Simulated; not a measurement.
## Dielectric response of Ga2O3 (0001) films

Aim: the electronic and static ε of corundum Ga2O3 (0001) from films of several thicknesses in a field.

Main program and level: unnamed code; plane-wave DFT, PBEsol, built-in PAW.

Most raw output is cut from this account.

## 1. Starting point

The cell holds 15 atoms: 6 Ga and 9 O. Cell: a = 4.980 Å, b = 4.980 Å, c = 24.133 Å, α = 90.0°, β = 90.0°, γ = 120.0°. It derives from Ga2O3 (corundum Ga2O3). Vacuum lies along c.

## 2. Relaxing the slab, 15 atoms, units 3

The structure is relaxed first, because levels and dipoles at a surface follow the positions of the outer atoms.

input.yaml

```yaml
crystal:
  lattice:
    - [4.98, 0.0, 0.0]
    - [-2.49, 4.31280651, 0.0]
    - [0.0, 0.0, 24.1330333333]
  atoms:
    - { symbol: Ga, position: [0.66666667, 0.33333333, 0.3729328127] }
    - { symbol: O, position: [0.305, 0.0, 0.4072502282] }
    - { symbol: O, position: [0.0, 0.305, 0.4072502282] }
    - { symbol: O, position: [0.695, 0.695, 0.4072502282] }
    - { symbol: Ga, position: [0.33333333, 0.66666667, 0.4415676438] }
    - { symbol: Ga, position: [0.0, 0.0, 0.4656825845] }
    - { symbol: O, position: [0.02833333, 0.66666667, 0.5] }
    - { symbol: O, position: [0.33333333, 0.36166667, 0.5] }
    - { symbol: O, position: [0.63833333, 0.97166667, 0.5] }
    - { symbol: Ga, position: [0.66666667, 0.33333333, 0.5343174155] }
    - { symbol: Ga, position: [0.33333333, 0.66666667, 0.5584323562] }
    - { symbol: O, position: [0.97166667, 0.33333333, 0.5927497718] }
    - { symbol: O, position: [0.66666667, 0.63833333, 0.5927497718] }
    - { symbol: O, position: [0.36166667, 0.02833333, 0.5927497718] }
    - { symbol: Ga, position: [0.0, 0.0, 0.6270671873] }
kpoints:
  mp_grid: { grid: [6, 6, 1] }
hamiltonian:
  xc: pbesol
scf:
  occupations: { method: fixed }
  convergence: { dr2_threshold: 1.0e-09 }
efield:
  axis: 3
  dipole_correction: true
  ramp_position: 0.97
  ramp_width: 0.06
relax:
  f_tol: 0.003
  max_steps: 100
output:
  eigenvalues: true
  write_potential: true
  write_density: true
  volumetric_format: npy
```

On the command line:

```
> dft run input.yaml --threads 4 --pin off --max-ram 8192MiB --backend cpu --events-out ev --progress --plain --runs-dir out
```

Run time: 1.8 min. Hardware: 4 threads of Arm Neoverse V1, shared host; peak memory 1.2 GiB; 6.8 min of CPU time.

The steps of the relaxation:

| step | energy less that of the first step (eV) | largest force component (eV/Å) |
| --- | --- | --- |
| 1 | 0.0000 | 4.9519 |
| 2 | -1.8421 | 3.5573 |
| 3 | -3.0868 | 1.6293 |
| 4 | -3.6457 | 0.7615 |
| 5 | -3.8532 | 0.1255 |
| 6 | -3.8595 | 0.1184 |
| 7 | -3.8604 | 0.0099 |
| 8 | -3.8604 | 0.0014 |

The run keeps the 3 symmetry operations that it works with, so distortions that break them were not tested.

The atoms that moved most (Å):

| atom | dx | dy | dz | length |
| --- | --- | --- | --- | --- |
| Ga1 | 0.000 | 0.000 | 0.838 | 0.838 |
| Ga15 | 0.000 | 0.000 | -0.838 | 0.838 |
| Ga10 | 0.000 | 0.000 | 0.229 | 0.229 |
| Ga6 | 0.000 | 0.000 | -0.229 | 0.229 |
| O3 | 0.046 | 0.067 | -0.022 | 0.084 |
| O2 | 0.035 | -0.073 | -0.022 | 0.084 |
| O4 | -0.081 | 0.006 | -0.022 | 0.084 |
| O13 | -0.081 | -0.006 | 0.022 | 0.084 |

The relaxed structure:

```cif
data_structure
_symmetry_space_group_name_H-M 'P 1'
_symmetry_Int_Tables_number 1
_cell_length_a 4.9800
_cell_length_b 4.9800
_cell_length_c 24.1330
_cell_angle_alpha 90.000
_cell_angle_beta 90.000
_cell_angle_gamma 120.000
_cell_volume 518.32
loop_
_atom_site_label
_atom_site_type_symbol
_atom_site_fract_x
_atom_site_fract_y
_atom_site_fract_z
_atom_site_occupancy
Ga1 Ga 0.66667 0.33333 0.40767 1
O2 O 0.30354 0.98299 0.40633 1
O3 O 0.01701 0.32056 0.40633 1
O4 O 0.67944 0.69646 0.40633 1
Ga5 Ga 0.33333 0.66667 0.44376 1
Ga6 Ga 0.00000 0.00000 0.45619 1
O7 O 0.01591 0.66667 0.50000 1
O8 O 0.33333 0.34925 0.50000 1
O9 O 0.65075 0.98409 0.50000 1
Ga10 Ga 0.66667 0.33333 0.54381 1
Ga11 Ga 0.33333 0.66667 0.55624 1
O12 O 0.98722 0.35035 0.59367 1
O13 O 0.64965 0.63688 0.59367 1
O14 O 0.36312 0.01278 0.59367 1
Ga15 Ga 0.00000 0.00000 0.59233 1
```

Numbers from this step:

```yaml
gap_on_the_k_mesh: 3.168 eV
dipole_along_the_normal: 1.72e-5 e·Å
ionisation_energy_upper_face: 7.171 eV
electron_affinity_upper_face: 4.002 eV
```

Running mean over 2.238 Å of the planar mean; the ramp of the sawtooth is left out. Table of electron's electrostatic potential energy less the highest filled level by z:

| z (Å) | electron's electrostatic potential energy less the highest filled level (eV) |
| --- | --- |
| 3 | 7.17 |
| 4 | 7.17 |
| 5 | 7.17 |
| 6 | 7.17 |
| 7 | 7.16 |
| 8 | 6.70 |
| 9 | 1.25 |
| 10 | -4.03 |
| 11 | -4.65 |
| 12 | -3.09 |
| 13 | -4.38 |
| 14 | -4.48 |
| 15 | 0.343 |
| 16 | 6.40 |
| 17 | 7.15 |
| 18 | 7.17 |
| 19 | 7.17 |
| 20 | 7.17 |
| 21 | 7.17 |

The relaxation took 8 steps and lowered the energy by 3.9 eV; the largest force on the free atoms ends at 0.0014 eV/Å.

The gap is 3.17 eV, with the valence edge 7.17 eV and the conduction edge 4.00 eV under the upper vacuum level.

## 3. Single point, 15 atoms, units 3, field 0.1 V/Å

A sawtooth potential applies the field, turning back in the middle of the vacuum. With the dipole correction the typed value is the field outside the slab. The induced dipole is small, so the SCF threshold is tight.

input.yaml

```yaml
crystal:
  lattice:
    - [4.9799999995, 0.0, 0.0]
    - [-2.4899999998, 4.3128065104, 0.0]
    - [0.0, 0.0, 24.1330333333]
  atoms:
    - { symbol: Ga, position: [0.6666666667, 0.3333333333, 0.4076742438] }
    - { symbol: O, position: [0.3035437092, -0.0170133528, 0.4063325313] }
    - { symbol: O, position: [0.0170133528, 0.320557062, 0.4063325313] }
    - { symbol: O, position: [0.679442938, 0.6964562908, 0.4063325313] }
    - { symbol: Ga, position: [0.3333333333, 0.6666666667, 0.4437583121] }
    - { symbol: Ga, position: [0.0, 0.0, 0.4561944279] }
    - { symbol: O, position: [0.0159125913, 0.666666224, 0.4999998531] }
    - { symbol: O, position: [0.333333776, 0.3492463672, 0.4999998531] }
    - { symbol: O, position: [0.6507536328, 0.9840874087, 0.4999998531] }
    - { symbol: Ga, position: [0.6666666667, 0.3333333333, 0.5438056445] }
    - { symbol: Ga, position: [0.3333333333, 0.6666666667, 0.5562417328] }
    - { symbol: O, position: [0.987223759, 0.3503466439, 0.5936673961] }
    - { symbol: O, position: [0.6496533561, 0.6368771151, 0.5936673961] }
    - { symbol: O, position: [0.3631228849, 0.012776241, 0.5936673961] }
    - { symbol: Ga, position: [0.0, 0.0, 0.5923262974] }
kpoints:
  mp_grid: { grid: [6, 6, 1] }
hamiltonian:
  xc: pbesol
scf:
  occupations: { method: fixed }
  convergence: { dr2_threshold: 1.0e-10 }
efield:
  axis: 3
  dipole_correction: true
  ramp_position: 0.97
  ramp_width: 0.06
  amplitude: 0.1
output:
  write_potential: true
  write_density: true
  volumetric_format: npy
```

Run time: 18 s. Hardware: 4 threads; peak memory 1.2 GiB; 65 s of CPU time.

Numbers from this step:

- gap on the k-mesh: 3.164 eV
- dipole along the normal: 0.06313 e·Å

The dipole is 0.0631 e·Å, and the gap on the mesh 3.164 eV.

## 4. Atoms held, 15 atoms, units 3, field -0.1 V/Å

input.yaml, as its differences from that of step 3:

```diff
@@ -33,3 +33,3 @@
   ramp_width: 0.06
-  amplitude: 0.1
+  amplitude: -0.1
 output:
```

The job ended after 18 s (4 threads; peak memory 1.2 GiB; 66 s of CPU time).

The dipole is -0.0631 e·Å, and the gap on the mesh 3.164 eV.

## 5. Response with the atoms held, 15 atoms, units 3

This step: plane-wave DFT, PBEsol, built-in PAW; response to a field along the normal, atoms held.

The two fields give this film's response with the atoms held: the electronic part.

This step gave:

| Item | Value |
| --- | --- |
| equivalent conductor thickness p/(ε₀AE) | 5.317 Å |
| distance between the outer atoms | 4.521 Å |
| thickness | 6.715 Å |

Local field over the applied field, running mean. From the potentials at -0.1 and 0.1 V/Å; running mean over 2.238 Å, taken twice. The local field over applied field by z:

| z (Å) | local field over applied field |
| --- | --- |
| 4.92 | 1.000 |
| 5.36 | 0.999 |
| 5.66 | 0.998 |
| 6.11 | 0.994 |
| 6.41 | 0.989 |
| 6.85 | 0.970 |
| 7.30 | 0.929 |
| 7.60 | 0.885 |
| 8.04 | 0.794 |
| 8.34 | 0.718 |
| 8.79 | 0.590 |
| 9.24 | 0.463 |
| 9.53 | 0.388 |
| 9.98 | 0.299 |
| 10.28 | 0.257 |
| 10.73 | 0.221 |
| 11.17 | 0.206 |
| 11.47 | 0.203 |
| 11.92 | 0.201 |
| 12.22 | 0.201 |
| 12.66 | 0.203 |
| 12.96 | 0.206 |
| 13.41 | 0.221 |
| 13.85 | 0.257 |
| 14.15 | 0.299 |
| 14.60 | 0.388 |
| 14.90 | 0.463 |
| 15.34 | 0.590 |
| 15.79 | 0.718 |
| 16.09 | 0.794 |
| 16.54 | 0.885 |
| 16.83 | 0.929 |
| 17.28 | 0.970 |
| 17.73 | 0.989 |
| 18.03 | 0.994 |
| 18.47 | 0.998 |
| 18.77 | 0.999 |
| 19.22 | 1.000 |

The induced electron density oscillates, so the rows of the table below give means over windows of 0.5 Å about each position, cut where the curve ends. Its maxima inside the range that stand out by 2 % of the span (Å: e/Å³ per V/Å): 9.09: 0.00400, 9.98: 0.00131, 11.47: 0.00158, 12.22: 5.3e-4, 13.56: 0.00164, 14.45: -2.1e-4. Its minima: 9.68: 2.1e-4, 10.58: -0.00163, 11.92: -5.3e-4, 12.66: -0.00158, 14.15: -0.00130, 15.05: -0.00400.

Electrons, planar mean, per unit field. Induced electron density against z; means over each step:

| z (Å) | induced electron density (e/Å³ per V/Å) |
| --- | --- |
| 5.0 | 6.3e-7 |
| 5.5 | 2.0e-6 |
| 6.0 | 7.3e-6 |
| 6.5 | 2.7e-5 |
| 7.0 | 9.5e-5 |
| 7.5 | 3.1e-4 |
| 8.0 | 9.5e-4 |
| 8.5 | 0.00238 |
| 9.0 | 0.00373 |
| 9.5 | 0.00143 |
| 10.0 | 6.3e-4 |
| 10.5 | -0.00134 |
| 11.0 | 5.0e-5 |
| 11.5 | 0.00113 |
| 12.0 | -4.6e-5 |
| 12.5 | -7.3e-4 |
| 13.0 | -6.3e-4 |
| 13.5 | 0.00129 |
| 14.0 | -1.4e-4 |
| 14.5 | -8.8e-4 |
| 15.0 | -0.00354 |
| 15.5 | -0.00288 |
| 16.0 | -0.00124 |
| 16.5 | -4.2e-4 |
| 17.0 | -1.3e-4 |
| 17.5 | -3.8e-5 |
| 18.0 | -1.0e-5 |
| 18.5 | -2.9e-6 |
| 19.0 | -7.7e-7 |

By hand: between -0.1 and 0.1 V/Å the dipole changes by 0.1262 e·Å, a slope of 0.6311 e·Å²/V. A perfect conductor of thickness t has p = ε₀AEt, so t = 180.95 × 0.6311 / 21.478 = 5.32 Å (e/ε₀ = 180.95 V·Å, A in Å²).

The induced dipole is that of a conductor 5.32 Å thick.

## 6. Relaxing in the field, 15 atoms, field 0.05 V/Å

This step: plane-wave DFT, PBEsol, built-in PAW.

Now the atoms may follow the field. A weak field makes forces of meV/Å to tens of meV/Å, so the force tolerance is set well below the usual one.

input.yaml, as its differences from that of step 4:

```diff
@@ -33,3 +33,6 @@
   ramp_width: 0.06
-  amplitude: -0.1
+  amplitude: 0.05
+relax:
+  f_tol: 0.0006
+  max_steps: 70
 output:
```

Wall time 75 s (4 threads); peak memory 1.2 GiB; 4.7 min of CPU time.

Step by step:

| step | energy less that of the first step (eV) | largest force component (eV/Å) |
| --- | --- | --- |
| 1 | 0.0000 | 0.0350 |
| 2 | -0.0003 | 0.0064 |
| 3 | -0.0003 | 0.0091 |
| 4 | -0.0003 | 0.0081 |
| 5 | -0.0003 | 0.0034 |
| 6 | -0.0003 | 0.0013 |
| 7 | -0.0003 | 0.0070 |
| 8 | -0.0003 | 0.0006 |
| 9 | -0.0003 | 0.0004 |

Relaxation step 7 was tried and not accepted.

The run keeps the 3 symmetry operations that it works with, so distortions that break them were not tested.

Final coordinates:

```xyz
15
Lattice="4.9800 0.0000 0.0000 -2.4900 4.3128 0.0000 0.0000 0.0000 24.1330" Properties=species:S:1:pos:R:3
Ga    2.4900    1.4376    9.8470
O     1.5535   -0.0731    9.8051
O    -0.7135    1.3820    9.8051
O     1.6499    3.0039    9.8051
Ga    0.0000    2.8752   10.7067
Ga    0.0000    0.0000   11.0097
O    -1.5807    2.8737   12.0645
O     0.7917    1.5070   12.0645
O     0.7890    4.2449   12.0645
Ga    2.4900    1.4376   13.1240
Ga    0.0000    2.8752   13.4215
O     4.0445    1.5112   14.3259
O     1.6490    2.7471   14.3259
O     1.7765    0.0546   14.3259
Ga    0.0000    0.0000   14.3026
```

Numbers from this step:

```yaml
gap_on_the_k_mesh: 3.169 eV
dipole_along_the_normal: 0.04426 e·Å
```

The relaxation took 9 steps and lowered the energy by 3.2e-4 eV; the largest force on the free atoms ends at 3.9e-4 eV/Å.

The dipole is 0.0443 e·Å, and the gap on the mesh 3.169 eV.

## 7. Relaxing in the field, 15 atoms, field -0.05 V/Å

The opposite sign, again from the field-free geometry; the difference of the two cancels what relaxes without a field.

input.yaml, as its differences from that of step 6:

```diff
@@ -33,3 +33,3 @@
   ramp_width: 0.06
-  amplitude: 0.05
+  amplitude: -0.05
 relax:
```

It took 75 s on 4 threads; peak memory 1.2 GiB.

Step by step:

| step | energy less that of the first step (eV) | largest force component (eV/Å) |
| --- | --- | --- |
| 1 | 0.0000 | 0.0351 |
| 2 | -0.0003 | 0.0064 |
| 3 | -0.0003 | 0.0091 |
| 4 | -0.0003 | 0.0081 |
| 5 | -0.0003 | 0.0034 |
| 6 | -0.0003 | 0.0013 |
| 7 | -0.0003 | 0.0070 |
| 8 | -0.0003 | 0.0006 |
| 9 | -0.0003 | 0.0004 |

Relaxation step 7 was tried and not accepted.

Forces are held to the 3 operations that the run works with; a distortion that breaks them can't arise in this run.

The relaxation took 9 steps and lowered the energy by 3.2e-4 eV; the largest force on the free atoms ends at 4.0e-4 eV/Å.

The dipole is -0.0443 e·Å, and the gap on the mesh 3.169 eV.

## 8. Response with the atoms relaxed, 15 atoms, units 3

This step: plane-wave DFT, PBEsol, built-in PAW; response to a field along the normal, atoms relaxed.

The two relaxed runs give the static response.

Numbers from this step:

* equivalent conductor thickness p/(ε₀AE): 7.457 Å

Local field over the applied field, running mean. From the potentials at -0.05 and 0.05 V/Å; running mean over 2.238 Å, taken twice. The local field over applied field by z:

| z (Å) | local field over applied field |
| --- | --- |
| 5.0 | 1.000 |
| 5.5 | 0.999 |
| 6.0 | 0.998 |
| 6.5 | 0.998 |
| 7.0 | 0.996 |
| 7.5 | 0.895 |
| 8.0 | 0.713 |
| 8.5 | 0.443 |
| 9.0 | 0.137 |
| 9.5 | -0.124 |
| 10.0 | -0.206 |
| 10.5 | -0.123 |
| 11.0 | 0.0348 |
| 11.5 | 0.208 |
| 12.0 | 0.329 |
| 12.5 | 0.254 |
| 13.0 | 0.0759 |
| 13.5 | -0.0800 |
| 14.0 | -0.199 |
| 14.5 | -0.164 |
| 15.0 | 0.0548 |
| 15.5 | 0.362 |
| 16.0 | 0.651 |
| 16.5 | 0.854 |
| 17.0 | 0.979 |
| 17.5 | 0.999 |
| 18.0 | 0.998 |
| 18.5 | 0.999 |
| 19.0 | 1.000 |

The induced dipole is that of a conductor 7.46 Å thick.

## 9. Relaxing the slab, 20 atoms, units 4

This step: plane-wave DFT, PBEsol, built-in PAW.

System of this step: Ga2O3 (0001), 4 units. The cell holds 20 atoms: 8 Ga and 12 O. Cell: a = 4.980 Å, b = 4.980 Å, c = 26.371 Å, α = 90.0°, β = 90.0°, γ = 120.0°. It derives from Ga2O3 (corundum Ga2O3). Vacuum lies along c.

The next thickness, treated alike, so that differences show the interior and the faces cancel.

input.yaml

```yaml
crystal:
  lattice:
    - [4.98, 0.0, 0.0]
    - [-2.49, 4.31280651, 0.0]
    - [0.0, 0.0, 26.3713666667]
  atoms:
    - { symbol: Ga, position: [0.66666667, 0.33333333, 0.341279241] }
    - { symbol: O, position: [0.305, 0.0, 0.3726838832] }
    - { symbol: O, position: [0.0, 0.305, 0.3726838832] }
    - { symbol: O, position: [0.695, 0.695, 0.3726838832] }
    - { symbol: Ga, position: [0.33333333, 0.66666667, 0.4040885253] }
    - { symbol: Ga, position: [0.0, 0.0, 0.4261566522] }
    - { symbol: O, position: [0.02833333, 0.66666667, 0.4575612944] }
    - { symbol: O, position: [0.33333333, 0.36166667, 0.4575612944] }
    - { symbol: O, position: [0.63833333, 0.97166667, 0.4575612944] }
    - { symbol: Ga, position: [0.66666667, 0.33333333, 0.4889659365] }
    - { symbol: Ga, position: [0.33333333, 0.66666667, 0.5110340635] }
    - { symbol: O, position: [0.97166667, 0.33333333, 0.5424387056] }
    - { symbol: O, position: [0.66666667, 0.63833333, 0.5424387056] }
    - { symbol: O, position: [0.36166667, 0.02833333, 0.5424387056] }
    - { symbol: Ga, position: [0.0, 0.0, 0.5738433478] }
    - { symbol: Ga, position: [0.66666667, 0.33333333, 0.5959114747] }
    - { symbol: O, position: [0.695, 0.0, 0.6273161168] }
    - { symbol: O, position: [0.0, 0.695, 0.6273161168] }
    - { symbol: O, position: [0.305, 0.305, 0.6273161168] }
    - { symbol: Ga, position: [0.33333333, 0.66666667, 0.658720759] }
kpoints:
  mp_grid: { grid: [6, 6, 1] }
hamiltonian:
  xc: pbesol
scf:
  occupations: { method: fixed }
  convergence: { dr2_threshold: 1.0e-09 }
efield:
  axis: 3
  dipole_correction: true
  ramp_position: 0.97
  ramp_width: 0.06
relax:
  f_tol: 0.003
  max_steps: 100
output:
  eigenvalues: true
  write_potential: true
  write_density: true
  volumetric_format: npy
  elf: true
```

Run time: 3.4 min. Hardware: 4 threads; peak memory 1.6 GiB.

Step by step:

| step | energy less that of the first step (eV) | largest force component (eV/Å) |
| --- | --- | --- |
| 1 | 0.0000 | 5.0853 |
| 2 | -1.8959 | 3.4497 |
| 3 | -3.0777 | 1.5122 |
| 4 | -3.5362 | 0.5188 |
| 5 | -3.6347 | 0.1519 |
| 6 | -3.6407 | 0.1477 |
| 7 | -3.6426 | 0.0433 |
| 8 | -3.6427 | 0.0051 |
| 9 | -3.6427 | 0.0015 |

The run keeps the 3 symmetry operations that it works with, so distortions that break them were not tested.

The atoms that moved most (Å):

| atom | dx | dy | dz | length |
| --- | --- | --- | --- | --- |
| Ga20 | 0.000 | 0.000 | -0.746 | 0.746 |
| Ga1 | 0.000 | 0.000 | 0.746 | 0.746 |
| Ga6 | 0.000 | 0.000 | -0.185 | 0.185 |
| Ga15 | 0.000 | 0.000 | 0.185 | 0.185 |
| O19 | 0.067 | -0.013 | 0.039 | 0.079 |
| O17 | -0.022 | 0.065 | 0.039 | 0.079 |
| O18 | -0.045 | -0.052 | 0.039 | 0.079 |
| O3 | 0.045 | 0.052 | -0.039 | 0.079 |

The relaxation took 9 steps and lowered the energy by 3.6 eV; the largest force on the free atoms ends at 0.0015 eV/Å.

The gap is 2.94 eV, with the valence edge 6.91 eV and the conduction edge 3.98 eV under the upper vacuum level.

## 10. Single point, 20 atoms, units 4, field 0.1 V/Å

input.yaml

```yaml
crystal:
  lattice:
    - [4.9799999995, 0.0, 0.0]
    - [-2.4899999998, 4.3128065104, 0.0]
    - [0.0, 0.0, 26.3713666667]
  atoms:
    - { symbol: Ga, position: [0.6666666667, 0.3333333333, 0.3695505897] }
    - { symbol: O, position: [0.3019860458, -0.0149662121, 0.3711915309] }
    - { symbol: O, position: [0.0149662121, 0.3169522579, 0.3711915309] }
    - { symbol: O, position: [0.6830477421, 0.6980139542, 0.3711915309] }
    - { symbol: Ga, position: [0.3333333333, 0.6666666667, 0.4044591642] }
    - { symbol: Ga, position: [0.0, 0.0, 0.4191492477] }
    - { symbol: O, position: [0.022404652, 0.6648728251, 0.4565943239] }
    - { symbol: O, position: [0.3351271749, 0.3575318269, 0.4565943239] }
    - { symbol: O, position: [0.6424681731, 0.977595348, 0.4565943239] }
    - { symbol: Ga, position: [0.6666666667, 0.3333333333, 0.4909859585] }
    - { symbol: Ga, position: [0.3333333333, 0.6666666667, 0.509014038] }
    - { symbol: O, position: [0.9775953548, 0.3351271852, 0.5434056794] }
    - { symbol: O, position: [0.6648728148, 0.6424681696, 0.5434056794] }
    - { symbol: O, position: [0.3575318304, 0.0224046452, 0.5434056794] }
    - { symbol: Ga, position: [0.0, 0.0, 0.5808507499] }
    - { symbol: Ga, position: [0.6666666667, 0.3333333333, 0.5955408334] }
    - { symbol: O, position: [0.6980139516, 0.0149662153, 0.6288084702] }
    - { symbol: O, position: [-0.0149662153, 0.6830477363, 0.6288084702] }
    - { symbol: O, position: [0.3169522637, 0.3019860484, 0.6288084702] }
    - { symbol: Ga, position: [0.3333333333, 0.6666666667, 0.6304494058] }
kpoints:
  mp_grid: { grid: [6, 6, 1] }
hamiltonian:
  xc: pbesol
scf:
  occupations: { method: fixed }
  convergence: { dr2_threshold: 1.0e-10 }
efield:
  axis: 3
  dipole_correction: true
  ramp_position: 0.97
  ramp_width: 0.06
  amplitude: 0.1
output:
  write_potential: true
  write_density: true
  volumetric_format: npy
```

Elapsed: 28 s, on 4 threads; peak memory 1.6 GiB.

The dipole is 0.0848 e·Å, and the gap on the mesh 2.917 eV.

## 11. Atoms held, 20 atoms, units 4, field -0.1 V/Å

input.yaml, as its differences from that of step 10:

```diff
@@ -38,3 +38,3 @@
   ramp_width: 0.06
-  amplitude: 0.1
+  amplitude: -0.1
 output:
```

It took 28 s on 4 threads; peak memory 1.6 GiB.

The dipole is -0.0848 e·Å, and the gap on the mesh 2.917 eV.

(Part 1 of 2 ends here.)

[Logs are printed without paths, hosts, clocks, repeated set-up lines and the standing remarks that a program may print on its own settings, such as how far it seeks lower states.]

[Hosts, paths, dates, database ids (printed as entryN), source tags and the programs' standing remarks are cut or masked in the printed files.]

[Maps of the electrostatic potential energy from the program leave out the sawtooth potential of an applied field or a dipole correction, so their vacuum need not be flat; planar profiles and work functions include it.]
